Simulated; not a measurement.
# Cs on Al(100), ontop start, 2x2 cell: work function, bands and core levels, part 5 of 5

Wanted: core-level shifts and unfolded surface bands for Cs on Al(100), ontop start, 2x2 cell. Spin–orbit coupling is left out of the bands throughout.

DFT, PBE, plane-wave PAW, default files, scalar-relativistic.

So far, work function, upper face (eV): step 2 (the clean face) 4.27; step 3 (relaxation) 1.86; step 4 (layer-resolved bands, DOS and potential) 1.86.

**6. Without the dipole correction**

Leaving out the dipole correction shows the spurious field between unlike faces.

Input file input.yaml:

```yaml
crystal:
  lattice:
    - [5.713422792, 0.0, 0.0]
    - [0.0, 5.713422792, 0.0]
    - [0.0, 0.0, 26.53]
  atoms:
    - { symbol: Cs, position: [8.39056e-05, 0.0, 0.7119521655] }
    - { symbol: Al, position: [4.37367e-05, 0.0, 0.5829750992] }
    - { symbol: Al, position: [0.5000662628, 0.0, 0.5913424452] }
    - { symbol: Al, position: [2.7981e-06, 0.5, 0.5913434194] }
    - { symbol: Al, position: [0.4999934057, 0.5, 0.5927303172] }
    - { symbol: Al, position: [0.2529973958, 0.2529810632, 0.5113761294] }
    - { symbol: Al, position: [0.7470292207, 0.2529904189, 0.5113634175] }
    - { symbol: Al, position: [0.2529973958, 0.7470189368, 0.5113761294] }
    - { symbol: Al, position: [0.7470292207, 0.7470095811, 0.5113634175] }
    - { symbol: Al, position: [0.0, 0.0, 0.434979269] }
    - { symbol: Al, position: [0.5, 0.0, 0.434979269] }
    - { symbol: Al, position: [0.0, 0.5, 0.434979269] }
    - { symbol: Al, position: [0.5, 0.5, 0.434979269] }
    - { symbol: Al, position: [0.25, 0.25, 0.35883905] }
    - { symbol: Al, position: [0.75, 0.25, 0.35883905] }
    - { symbol: Al, position: [0.25, 0.75, 0.35883905] }
    - { symbol: Al, position: [0.75, 0.75, 0.35883905] }
    - { symbol: Al, position: [0.0, 0.0, 0.282698832] }
    - { symbol: Al, position: [0.5, 0.0, 0.282698832] }
    - { symbol: Al, position: [0.0, 0.5, 0.282698832] }
    - { symbol: Al, position: [0.5, 0.5, 0.282698832] }
kpoints:
  mp_grid: { grid: [8, 8, 1] }
scf:
  occupations: { method: fermi_dirac, width: 0.05 }
  n_extra_bands: 25
hamiltonian:
  xc: pbe
  pseudopotentials: { kind: paw }
output:
  forces: true
  write_potential: true
  volumetric_format: []
  dos:
    projected:
      site_lists:
        adsorbate: [0]
        layer_1: [1, 2, 3, 4]
        layer_2: [5, 6, 7, 8]
        layer_3: [9, 10, 11, 12]
        other_layers: [13, 14, 15, 16, 17, 18, 19, 20]
    de: 0.05
    e_range: [-30, 12]
    method: { smearing: { sigma: 0.15, scheme: gaussian } }
```

Launch:

```sh
dft run input.yaml --threads 4 --pin off --max-ram 12288MiB --backend cpu --events-out ev --progress --plain --runs-dir out
```

Numbers of over 12 decimals in the logs are rounded to 6 here.

The log of the run:

```text
[...]
Crystal: 21 atoms, lattice volume = 866.024 Å³
Basis set: ecut = 420 eV, 17021 PW (Γ), exchange–correlation on 80×80×360 points (8 copies of the dense FFT grid, shifted against one another)
Bands: 60, of which v1, the nominal top of the filled ones, is band 35 counted from 1 (34 counted from 0)
Symmetry: 2 space group operations
[...]
k-points: 25 of 64 (time reversal used)
[...]
SCF iter   1: F=—  HF=-16418.511425 eV  |F-HF|=—  |Δ(HF+E_count)|=         —  Δρ=5.99e-3  dr2=2.80e1  ethr=1.77e-3  ⟨swp⟩=14.3  Hψ=11794  notcnv=0  defer=122
[...]
SCF iter  12: F=-16417.761330 eV  HF=-16417.761330 eV  |F-HF|=2.76e-10  |Δ(HF+E_count)|=   7.05e-9  Δρ=2.94e-7  dr2=6.65e-9  ethr=1.45e-10  ⟨swp⟩=34.4  Hψ=16824  notcnv=0
SCF 1 converged in 12 iterations: F = -16417.761330 eV  dr2 = 6.65e-9
[...]
SCF converged after 12 iterations
Free energy (F): -16417.761330 eV
[...]
Internal energy: -16417.669184 eV  (E = F + TS)
E sigma→0 (E₀):  -16417.715257 eV
Entropy (-TS):   -0.092146 eV (-4.388 meV/atom)
Fermi energy:    1.875650 eV
[...]
--- Forces (eV/Å), atoms counted from 1 ---
  atom   1  Cs     0.00002595     0.00000000    -0.01726048
  atom   2  Al    -0.00056461     0.00000000    -0.05190605
  atom   3  Al    -0.00013764     0.00000000    -0.03005444
  atom   4  Al    -0.00026907     0.00000000    -0.03008398
  atom   5  Al     0.00037851     0.00000000    -0.02732362
  atom   6  Al    -0.01790031    -0.01778814     0.10240210
  atom   7  Al     0.01808457    -0.01829832     0.10388855
  atom   8  Al    -0.01790031     0.01778814     0.10240210
  atom   9  Al     0.01808457     0.01829832     0.10388855
  atom  10  Al     0.00027068     0.00000000     0.08396578
  atom  11  Al    -0.00021506     0.00000000     0.01612694
  atom  12  Al     0.00043553     0.00000000     0.01608834
  atom  13  Al    -0.00031753     0.00000000    -0.05548633
  atom  14  Al     0.01195822     0.01197005     0.04634542
  atom  15  Al    -0.01195703     0.01195133     0.04636415
  atom  16  Al     0.01195822    -0.01197005     0.04634542
  atom  17  Al    -0.01195703    -0.01195133     0.04636415
  atom  18  Al    -0.00002268     0.00000000    -0.13507173
  atom  19  Al     0.00003287     0.00000000    -0.12397919
  atom  20  Al     0.00000465     0.00000000    -0.12397820
  atom  21  Al     0.00000735     0.00000000    -0.11906415
  max |Σ_I F_I| component: 2.67e-5 eV/Å
--- Band table (eV; the first three rows and the last of 25) ---
  k-point 0: bands = [... 31 lower, 0.6580, 1.3311, 1.5130, 1.5130, 1.6185, 1.7129, 1.7772, 1.7945, ... 21 higher]
  k-point 1: bands = [... 31 lower, 1.0117, 1.0784, 1.2679, 1.3345, 1.7058, 1.8247, 2.0244, 2.3816, ... 21 higher]
  k-point 2: bands = [... 31 lower, 0.4365, 1.7697, 1.8884, 1.9557, 2.0590, 2.1951, 2.3145, 2.4342, ... 21 higher]
  k-point 24: bands = [... 31 lower, 1.7555, 2.2015, 2.2015, 2.2394, 2.2652, 2.7623, 2.7950, 2.7950, ... 21 higher]
```

It took 44 s on 4 threads of Intel Xeon 6975P-C (Granite Rapids), shared host; peak memory 2.1 GiB; 2.8 min of CPU time.

Residual by cycle:

cycle, log10 residual and a bar from the least value:
```
        1        1.4 ##############################
        2        1.1 #############################
        3        0.1 ##########################
        4       -1.0 ######################
        5       -1.9 ####################
        6       -3.1 ################
        7       -3.6 ##############
        8       -4.2 ############
        9       -5.0 ##########
       10       -5.8 #######
       11       -6.9 ####
       12       -8.2
```

The run finished; it serves as a test, and its numbers are not taken as the result.

**7. Outcome**

| Property | Result |
| --- | --- |
| work function | 1.86 eV (other face 4.32 eV) |
| change from the clean face | -2.42 eV |
| Al core shifts among the listed atoms, from the last listed one | -0.27 to +0.00 eV |

What this shows: The Fermi level of Cs on Al(100), ontop start, 2x2 cell lies 1.86 eV (other face 4.32 eV) below the vacuum, a change of -2.42 eV from the clean face. The sign fits the charge transfer: Cs is less electronegative than the metal and gives charge to it, a dipole that lowers the barrier. Only the strongest levels a point were stored, too few to count surface states. After relaxation Cs1 stands 3.25 Å above the top layer, bonded to 1 Al atom at 3.42 Å. The bare lower face differs from the lower face of the clean 1×1 slab by 0.04 eV, a measure of the error from mesh and slab. Core shifts: Al -0.27 to +0.00 eV. Among the sites run, the most bound Al 2p level is that of Al10 (layer 3), bonded to 12 Al; the least bound, 0.27 eV shallower, that of Al2 (layer 1), bonded to 8 Al and 1 Cs. At 21.2 eV the valence spectrum has its highest listed peak within 10.8 eV at 10.5 eV (Cs 5p). At 1486.7 eV the valence spectrum has its highest listed peak within 13 eV at 10.5 eV (Cs 5p). The shell named is the one with most of the intensity, cross sections included, not always the one with most states there. Spin–orbit coupling is left out, which matters for the heavy atoms here. The slab's own atoms span 8.2 Å, so bulk bands appear as a few quantum-well levels, and states of the two faces can mix. The program warns of density or levels in the vacuum in some of these runs, so vacuum levels and energy differences can be a little off.

[Logs are printed without paths, hosts, clocks, repeated set-up lines and the standing remarks that a program may print on its own settings, such as how far it seeks lower states.]

[Hosts, paths, dates, database ids (printed as entryN), source tags and the programs' standing remarks are cut or masked in the printed files.]

[Maps of the electrostatic potential energy from the program leave out the sawtooth potential of an applied field or a dipole correction, so their vacuum need not be flat; work functions include it.]
